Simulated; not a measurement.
# W(100) / 3 × (3 Nb(100), 3 W(100)) / W(100): do interface resistances add?

Wanted: transmission through repeats of W(100) / 3 × (3 Nb(100), 3 W(100)) / W(100).

Method: plane-wave DFT, PBE, PAW files; ballistic transport by layer matching (Landauer), zero bias; PAW set soft_1.

Most raw output is cut from this account.

## (1) Set-up

The cell holds 26 atoms: 17 W and 9 Nb. Its edges and angles: a = 3.165 Å, b = 3.165 Å, c = 43.139 Å, α = 90.0°, β = 90.0°, γ = 90.0°. It derives from W and Nb. Regions: lead, 11 atoms (11 W); films, 15 atoms (9 Nb and 6 W). The structure is stacked along c, and the current runs across the ab planes.

## (2) With 3 films

The film is laid into the lead at the lead's in-plane lattice, and the cell closes on the lead's own image. The mesh across the current, 24×24, is finer than the density's, because channels open and close sharply across the zone. Energies from -1 to 1 eV in steps of 0.036 eV cover the slope of the Fermi function at 300 K, so the program can form a conductance.

The input, input.yaml:

```yaml
crystal:
  lattice:
    - [3.1648, 0.0, 0.0]
    - [0.0, 3.1648, 0.0]
    - [0.0, 0.0, 43.1393312445]
  atoms:
    - { symbol: W, position: [0.0, 0.0, 0.0183405718] }
    - { symbol: W, position: [0.5, 0.5, 0.0550217153] }
    - { symbol: W, position: [0.0, 0.0, 0.0917028588] }
    - { symbol: W, position: [0.5, 0.5, 0.1283840023] }
    - { symbol: W, position: [0.0, 0.0, 0.1650651458] }
    - { symbol: Nb, position: [0.5, 0.5, 0.2043179709] }
    - { symbol: Nb, position: [0.0, 0.0, 0.2461424776] }
    - { symbol: Nb, position: [0.5, 0.5, 0.2879669843] }
[... 14 atom lines left out ...]
    - { symbol: W, position: [0.0, 0.0, 0.8716159977] }
    - { symbol: W, position: [0.5, 0.5, 0.9082971412] }
    - { symbol: W, position: [0.0, 0.0, 0.9449782847] }
    - { symbol: W, position: [0.5, 0.5, 0.9816594282] }
kpoints:
  mp_grid: { grid: [12, 12, 1] }
hamiltonian:
  xc: pbe
  pseudopotentials: { kind: paw, paw: { folder: soft_1 } }
scf:
  occupations: { method: fermi_dirac, width: 0.1 }
output:
  transmission: { leads: [[0, 1]], kmesh: [24, 24], e_range: [-1.0, 1.0], de: 0.036 }
  write_potential: true
  write_density: true
  volumetric_format: npy
  elf: true
```

Launch:

```sh
$ dft run input.yaml --threads 4 --pin off --max-ram 8192MiB --backend cpu --events-out ev --progress --plain --runs-dir out
```

Wall time 2.4 min (4 threads of AMD EPYC 9B45 (Zen 5), shared host); peak memory 3 GiB; 8.8 min of CPU time.

Numbers from this step:

* free energy: -217531.9185 eV
* energy at zero smearing: -217531.6674 eV
* Fermi energy: 20.56 eV
* cell area: 10.02 Å²
* step of the lead's potential: 3.3 meV
* ballistic conductance of the lead: 9.46e14 S/m²
* estimated errors of the lead's conductance: 0, 6.7, 2.4 % (band edges, k-mesh, distance from neutral)
* lead conductance per cell: 1.223 G₀
* conductance of the junction: 3.05e14 S/m²
* junction conductance per cell: 0.3949 G₀
* estimated errors of the junction's conductance: 0.8, 0, 12.2, 3.6, 0.2 % (energy step, band edges, k-mesh, leads' steps, distance from neutral)
* area resistance that the stack adds (contact term taken off, spin by spin): 2.216 fΩ m²

Per spin. Transmission, zone mean against energy, zero at the Fermi level:

```csv
energy (eV),"transmission, zone mean"
-1.000,0.406
-0.964,0.409
-0.892,0.421
-0.856,0.427
-0.784,0.492
-0.748,0.518
-0.676,0.533
-0.640,0.504
-0.568,0.465
-0.532,0.463
-0.496,0.481
-0.460,0.438
-0.424,0.417
-0.352,0.384
-0.316,0.420
-0.244,0.436
-0.208,0.412
-0.136,0.403
-0.100,0.402
-0.028,0.389
0.008,0.401
0.080,0.393
0.116,0.398
0.152,0.419
0.188,0.401
0.224,0.391
0.296,0.398
0.332,0.410
0.404,0.460
0.440,0.479
0.512,0.519
0.548,0.534
0.620,0.569
0.656,0.590
0.728,0.585
0.764,0.581
0.836,0.563
0.872,0.564
0.944,0.563
0.980,0.575
```

Per spin. The open channels, zone mean, lead by energy, zero at the Fermi level:

energy (eV), open channels, zone mean, lead and a bar from the least value:
```
   -1.000       1.32 ####
   -0.928       1.30 ####
   -0.856       1.26 ###
   -0.784       1.29 ####
   -0.712       1.27 ###
   -0.676       1.27 ###
   -0.604       1.17 
   -0.532       1.19 #
   -0.460       1.17 
   -0.388       1.18 #
   -0.316       1.16 
   -0.244       1.18 #
   -0.172       1.18 #
   -0.100       1.17 
   -0.028       1.16 
    0.008       1.23 ##
    0.080       1.30 ####
    0.152       1.38 ######
    0.224       1.53 ##########
    0.296       1.60 ############
    0.368       1.75 ################
    0.440       1.86 ###################
    0.512       1.86 ###################
    0.584       1.89 ####################
    0.656       2.05 ########################
    0.692       2.09 #########################
    0.764       2.12 ##########################
    0.836       2.13 ##########################
    0.908       2.25 #############################
    0.980       2.27 ##############################
```

Transmission over k1 and k2. At 0.0080 eV from the Fermi level.

Ten even steps from '_' (0.00) to '@' (2.27):
```
%%%%==______________--**@@**--______________==%%
**==____________________**____________________==
____________________....==....__________________
____________________::======::__________________
__________________==::==--==::==________________
________________==::==::::::==::==______________
______________==----....::....----==____________
____________==----..__++==++__..----==__________
..________==::--..__::::::::::__..--::==________
++--__..::::==..__::__==--==__::__..==::::..__--
##**__..====::..++::==__..__==::++..::====..__**
@@@@**====--::::==::--..==..--::==::::--====**@@
##**__..====::..++::==__..__==::++..::====..__**
++--__..::::==..__::__==--==__::__..==::::..__--
..________==::--..__::::::::::__..--::==________
____________==----..__++==++__..----==__________
______________==----....::....----==____________
________________==::==::::::==::==______________
__________________==::==--==::==________________
____________________::======::__________________
____________________....==....__________________
**==____________________**____________________==
%%%%==______________--**@@**--______________==%%
%%%%**____________..++##@@##++..____________**%%
```
Columns: k1 (b1) from -0.5 to 0.458; rows upwards: k2 (b2) from -0.5 to 0.458.

Open channels over k1 and k2. At 0.0080 eV from the Fermi level.

Ten even steps from '0' (0.00) to '9' (4.00):
```
552000000299999200000025
520000000227972200000002
000000000025552000000000
000000000055755000000000
000000000227772200000000
000000002255555220000000
000000022555555522000000
000000222555555522200000
522002255559995555220022
992252555599999555525229
997557555999999955575579
999577555999999955577599
997557555999999955575579
992252555599999555525229
522002255559995555220022
000000222555555522200000
000000022555555522000000
000000002255555220000000
000000000227772200000000
000000000055755000000000
000000000025552000000000
520000000227972200000002
552000000299999200000025
555000000599999500000055
```
Columns: k1 (b1) from -0.5 to 0.458; rows upwards: k2 (b2) from -0.5 to 0.458.

Electrostatic potential energy in the ca plane at fractional y = 0.000, with atoms of W and Nb within 0.2 Å of it. With pseudopotentials it is smooth inside the atoms' cores, unlike the true potential.

Ten even steps from '0' (-26 eV) to '9' (22 eV), each cell a mean:
```
20003899610004898400016999820002799961000489
62136999852147999741248999962126899985214799
87789999987789999987789999998789999998778999
99999999999999999999999999999999999999999999
99899999999899999999999999999999999999999999
75458999975468999864579999985458999997546899
40014899730016899620027999840004899973002699
10002799510004898400005999710001799951000489
```
Columns run along c (16.0 Å, from fractional 0.00 to 0.37 of the cell; values clipped at the 3rd and 97th percentile), rows up along a (3.2 Å). Atoms in or near the plane, at fractional coordinates: W at (0.02, 0.00), W at (0.09, 0.00), W at (0.17, 0.00), Nb at (0.25, 0.00), W at (0.33, 0.00).

ELF in the ca plane at fractional y = 0.000, with atoms of W and Nb within 0.2 Å of it. It is the smooth field of the valence electrons, not physical close to the nuclei.

Ten even steps from '0' (0.16) to '9' (0.72), each cell a mean:
```
68485032177583141285681252079597025217658314
26652254236642353146642464137873146423664235
20003555420013555310024544420002444542001355
54345544553355545543456424663236642455434554
42124545541135545531145434541014543454113554
12211465312212455212213554313431245531221245
48884143168872252278871363059995036316887225
65065031173083030371381152077177025117317303
```
Columns run along c (16.0 Å, from fractional 0.00 to 0.37 of the cell), rows up along a (3.2 Å). Atoms in or near the plane, at fractional coordinates: W at (0.02, 0.00), W at (0.09, 0.00), W at (0.17, 0.00), Nb at (0.25, 0.00), W at (0.33, 0.00).

Valence density in the ca plane at fractional y = 0.000, with atoms of W and Nb within 0.2 Å of it. It is the smooth field of the valence electrons, not physical close to the nuclei.

Values in e/Å³, 5 rows by 16 columns, each cell a mean:
```
3.3 2.4 0.3 2.6 3.1 0.3 1.9 3.8 0.4 0.4 3.6 1.6 0.2 1.8 3.8 0.4
0.6 0.5 0.3 0.5 0.5 0.3 0.4 0.6 0.3 0.2 0.6 0.4 0.2 0.4 0.6 0.3
0.3 0.3 0.3 0.3 0.3 0.3 0.3 0.3 0.2 0.2 0.2 0.2 0.2 0.3 0.3 0.3
1.1 0.8 0.3 0.9 1.0 0.3 0.7 1.2 0.3 0.3 1.2 0.6 0.2 0.7 1.2 0.3
4.0 3.0 0.3 3.2 3.8 0.3 2.3 4.5 0.4 0.4 4.2 2.0 0.2 2.3 4.6 0.4
```
Columns run along c (16.0 Å, from fractional 0.00 to 0.37 of the cell), rows up along a (3.2 Å). Atoms in or near the plane, at fractional coordinates: W at (0.02, 0.00), W at (0.09, 0.00), W at (0.17, 0.00), Nb at (0.25, 0.00), W at (0.33, 0.00).

The lead's potential steps by 3.3 meV from period to period, small in itself. The program estimates the junction's conductance to 12 % from the k-mesh, 0.2 % from the leads' distance from neutral and 3.6 % from their steps.

By hand: 1/G − 1/G_lead = 1/0.3055 − 1/0.9459 = 2.22 fΩ m² with G in 10¹⁵ S/m².

## (3) With 4 films, bilayers 4

The stack now holds 4 films; the k-mesh follows the cell, and the energies span -0.27 to 0.27 eV.

System of this step: W(100) / 4 × (3 Nb(100), 3 W(100)) / W(100). The cell holds 32 atoms: 20 W and 12 Nb. Its edges and angles: a = 3.165 Å, b = 3.165 Å, c = 53.299 Å, α = 90.0°, β = 90.0°, γ = 90.0°. It derives from W and Nb. Regions: lead, 11 atoms (11 W); films, 21 atoms (12 Nb and 9 W). The structure is stacked along c, and the current runs across the ab planes.

The input, input.yaml:

```yaml
crystal:
  lattice:
    - [3.1648, 0.0, 0.0]
    - [0.0, 3.1648, 0.0]
    - [0.0, 0.0, 53.2993749927]
  atoms:
    - { symbol: W, position: [0.0, 0.0, 0.0148444517] }
    - { symbol: W, position: [0.5, 0.5, 0.0445333552] }
    - { symbol: W, position: [0.0, 0.0, 0.0742222587] }
    - { symbol: W, position: [0.5, 0.5, 0.1039111622] }
    - { symbol: W, position: [0.0, 0.0, 0.1336000657] }
    - { symbol: Nb, position: [0.5, 0.5, 0.1653704312] }
    - { symbol: Nb, position: [0.0, 0.0, 0.1992222587] }
    - { symbol: Nb, position: [0.5, 0.5, 0.2330740862] }
[... 20 atom lines left out ...]
    - { symbol: W, position: [0.0, 0.0, 0.8960888378] }
    - { symbol: W, position: [0.5, 0.5, 0.9257777413] }
    - { symbol: W, position: [0.0, 0.0, 0.9554666448] }
    - { symbol: W, position: [0.5, 0.5, 0.9851555483] }
kpoints:
  mp_grid: { grid: [12, 12, 1] }
hamiltonian:
  xc: pbe
  pseudopotentials: { kind: paw, paw: { folder: soft_1 } }
scf:
  occupations: { method: fermi_dirac, width: 0.1 }
output:
  transmission:
    leads: [[0, 1]]
    kmesh: [24, 24]
    e_range: [-0.27, 0.27]
    de: 0.036
  write_potential: true
  write_density: true
  volumetric_format: npy
```

Wall time 1.8 min (4 threads); peak memory 4.4 GiB; 6.5 min of CPU time.

This step gave:

```
free energy                                                                : -262346.7423 eV
energy at zero smearing                                                    : -262346.4250 eV
Fermi energy                                                               : 20.41 eV
ballistic conductance of the lead                                          : 9.44e14 S/m²
estimated errors of the lead's conductance                                 : 0, 6.7, 2.6 % (band edges, k-mesh, distance from neutral)
lead conductance per cell                                                  : 1.221 G₀
conductance of the junction                                                : 2.76e14 S/m²
junction conductance per cell                                              : 0.3574 G₀
estimated errors of the junction's conductance                             : 0, 0, 15.3, 4.6, 0.7 % (energy step, band edges, k-mesh, leads' steps, distance from neutral)
area resistance that the stack adds (contact term taken off, spin by spin) : 2.558 fΩ m²
```

Per spin. Table of transmission, zone mean by energy, zero at the Fermi level:

```csv
energy (eV),"transmission, zone mean"
-0.270,0.376
-0.234,0.371
-0.198,0.373
-0.162,0.336
-0.126,0.360
-0.090,0.383
-0.054,0.360
-0.018,0.344
0.018,0.355
0.054,0.368
0.090,0.346
0.126,0.375
0.162,0.367
0.198,0.383
0.234,0.366
0.270,0.390
```

The conductance of the junction is 2.8e14 S/m², 9.5 % under the 3.1e14 S/m² of the last finished run, within the error estimates, leads' steps apart, of 12 and 15 %.

## (4) With 5 films, bilayers 5

The stack now holds 5 films; the k-mesh follows the cell, and the energies span -0.27 to 0.27 eV.

System of this step: W(100) / 5 × (3 Nb(100), 3 W(100)) / W(100). The cell holds 38 atoms: 23 W and 15 Nb. Cell: a = 3.165 Å, b = 3.165 Å, c = 63.459 Å, α = 90.0°, β = 90.0°, γ = 90.0°. It derives from W and Nb. Regions: lead, 11 atoms (11 W); films, 27 atoms (15 Nb and 12 W). The structure is stacked along c, and the current runs across the ab planes.

The input, input.yaml:

```yaml
crystal:
  lattice:
    - [3.1648, 0.0, 0.0]
    - [0.0, 3.1648, 0.0]
    - [0.0, 0.0, 63.4594187408]
  atoms:
    - { symbol: W, position: [0.0, 0.0, 0.0124678104] }
    - { symbol: W, position: [0.5, 0.5, 0.0374034312] }
    - { symbol: W, position: [0.0, 0.0, 0.0623390519] }
    - { symbol: W, position: [0.5, 0.5, 0.0872746727] }
    - { symbol: W, position: [0.0, 0.0, 0.1122102935] }
    - { symbol: Nb, position: [0.5, 0.5, 0.1388941279] }
    - { symbol: Nb, position: [0.0, 0.0, 0.1673261761] }
    - { symbol: Nb, position: [0.5, 0.5, 0.1957582242] }
[... 26 atom lines left out ...]
    - { symbol: W, position: [0.0, 0.0, 0.9127253273] }
    - { symbol: W, position: [0.5, 0.5, 0.9376609481] }
    - { symbol: W, position: [0.0, 0.0, 0.9625965688] }
    - { symbol: W, position: [0.5, 0.5, 0.9875321896] }
kpoints:
  mp_grid: { grid: [12, 12, 1] }
hamiltonian:
  xc: pbe
  pseudopotentials: { kind: paw, paw: { folder: soft_1 } }
scf:
  occupations: { method: fermi_dirac, width: 0.1 }
output:
  transmission:
    leads: [[0, 1]]
    kmesh: [24, 24]
    e_range: [-0.27, 0.27]
    de: 0.036
  write_potential: true
  write_density: true
  volumetric_format: npy
```

Run time: 2.5 min. Hardware: 4 threads; peak memory 6 GiB; 9.1 min of CPU time.

This step gave:

| Quantity | Value |
| --- | --- |
| free energy | -307161.5620 eV |
| energy at zero smearing | -307161.1775 eV |
| Fermi energy | 20.31 eV |
| ballistic conductance of the lead | 9.43e14 S/m² |
| estimated errors of the lead's conductance | 0, 6.7, 2.7 % (band edges, k-mesh, distance from neutral) |
| lead conductance per cell | 1.219 G₀ |
| conductance of the junction | 2.66e14 S/m² |
| junction conductance per cell | 0.3443 G₀ |
| estimated errors of the junction's conductance | 0, 0.1, 16.8, 6, 0.4 % (energy step, band edges, k-mesh, leads' steps, distance from neutral) |
| area resistance that the stack adds (contact term taken off, spin by spin) | 2.695 fΩ m² |

Per spin. Table of transmission, zone mean by energy, zero at the Fermi level:

```csv
energy (eV),"transmission, zone mean"
-0.270,0.382
-0.234,0.354
-0.198,0.350
-0.162,0.325
-0.126,0.315
-0.090,0.322
-0.054,0.370
-0.018,0.349
0.018,0.334
0.054,0.339
0.090,0.364
0.126,0.363
0.162,0.365
0.198,0.379
0.234,0.386
0.270,0.347
```

The conductance of the junction is 2.7e14 S/m², 3.7 % under the 2.8e14 S/m² of the last finished run, within the error estimates, leads' steps apart, of 15 and 17 %.

## (5) All levels side by side

Times are for 4 threads of AMD EPYC 9B45 (Zen 5), shared host. Results by setting:

```csv
no.,bilayers,"area resistance that the stack adds (contact term taken off, spin by spin) (fΩ m²)",conductance of the junction (S/m²),time,memory (GiB)
1,3,2.216,3.05e14,2.4 min,3.0
2,4,2.558,2.76e14,1.8 min,4.4
3,5,2.695,2.66e14,2.5 min,6.0
```

## (6) With 4 films

A repeat with a deliberate mistake in the input, to see how the program answers it.

This step: plane-wave DFT, PBE, PAW files; ballistic transport by layer matching (Landauer), zero bias; changed: scf.occupations = {"method": "methfessel_paxton", "width": 5.0}, scf.max_iter = 80; PAW set soft_1.

System of this step: W(100) / 4 × (3 Nb(100), 3 W(100)) / W(100). The cell holds 32 atoms: 20 W and 12 Nb. Cell: a = 3.165 Å, b = 3.165 Å, c = 53.299 Å, α = 90.0°, β = 90.0°, γ = 90.0°. It derives from W and Nb. Regions: lead, 11 atoms (11 W); films, 21 atoms (12 Nb and 9 W). The structure is stacked along c, and the current runs across the ab planes.

The input, input.yaml:

```yaml
crystal:
  lattice:
    - [3.1648, 0.0, 0.0]
    - [0.0, 3.1648, 0.0]
    - [0.0, 0.0, 53.2993749927]
  atoms:
    - { symbol: W, position: [0.0, 0.0, 0.0148444517] }
    - { symbol: W, position: [0.5, 0.5, 0.0445333552] }
    - { symbol: W, position: [0.0, 0.0, 0.0742222587] }
    - { symbol: W, position: [0.5, 0.5, 0.1039111622] }
    - { symbol: W, position: [0.0, 0.0, 0.1336000657] }
    - { symbol: Nb, position: [0.5, 0.5, 0.1653704312] }
    - { symbol: Nb, position: [0.0, 0.0, 0.1992222587] }
    - { symbol: Nb, position: [0.5, 0.5, 0.2330740862] }
[... 20 atom lines left out ...]
    - { symbol: W, position: [0.0, 0.0, 0.8960888378] }
    - { symbol: W, position: [0.5, 0.5, 0.9257777413] }
    - { symbol: W, position: [0.0, 0.0, 0.9554666448] }
    - { symbol: W, position: [0.5, 0.5, 0.9851555483] }
kpoints:
  mp_grid: { grid: [12, 12, 1] }
hamiltonian:
  xc: pbe
  pseudopotentials: { kind: paw, paw: { folder: soft_1 } }
scf:
  occupations: { method: methfessel_paxton, width: 5.0 }
  max_iter: 80
output:
  transmission:
    leads: [[0, 1]]
    kmesh: [24, 24]
    e_range: [-0.27, 0.27]
    de: 0.036
  write_potential: true
  write_density: true
  volumetric_format: npy
```

The job ended after 2.1 min (4 threads; peak memory 6.6 GiB; 7.9 min of CPU time).

Residual by cycle:

cycle, log10 residual and a bar from the least value:
```
        1        3.6 ##############################
        2        3.2 #############################
        3        1.7 ##########################
        4        0.4 #######################
        5       -0.7 ####################
        6       -2.6 ################
        7       -4.8 ###########
        8       -6.1 ########
        9       -6.5 #######
       10       -9.6
```

The run finished. A setting was moved off its sound value on purpose, so it serves as a test and not as the result.

The fault put into the input: a smearing of electronvolts (scf.occupations).

The two runs compared:

```csv
quantity,this run,sound run,difference
free energy (eV),-262350.58,-262346.74,-3.84
energy at zero smearing (eV),-262336.00,-262346.42,10.4
Fermi energy (eV),20.750,20.412,0.338
step of the lead's potential (meV),0,3.3,-3.3
ballistic conductance of the lead (S/m²),8.922e14,9.444e14,-5.2e13
lead conductance per cell (G₀),1.1533,1.2208,-0.0675
conductance of the junction (S/m²),4.025e14,2.765e14,1.3e14
junction conductance per cell (G₀),0.52032,0.35741,0.163
"area resistance that the stack adds (contact term taken off, spin by spin) (fΩ m²)",1.3635,2.5583,-1.19
```

One result that differs is the step of the lead's potential, 0 meV against 3.3 meV.

## (7) Results

```json
{
  "area resistance, 3 films": "2.22 fΩ m²",
  "area resistance, 4 films": "2.56 fΩ m²",
  "area resistance, 5 films": "2.69 fΩ m²"
}
```

The stack adds 2.2 fΩ m² with 3 films and 2.7 fΩ m² with 5. From 4 films on no step exceeds the two runs' error estimates together, so further interfaces add little that these runs resolve. Atoms sit on ideal sites and aren't relaxed. Spin-orbit coupling is left out, which matters for W. The program's error estimates for the conductances, leads' steps apart, run from 12 to 17 %. Nb(100) is compressed by 4.3 % in plane to fit W(100), at its own atomic volume.

[Logs are printed without paths, hosts, clocks, repeated set-up lines and the standing remarks that a program may print on its own settings, such as how far it seeks lower states.]

[Hosts, paths, dates, database ids (printed as entryN), source tags and the programs' standing remarks are cut or masked in the printed files.]
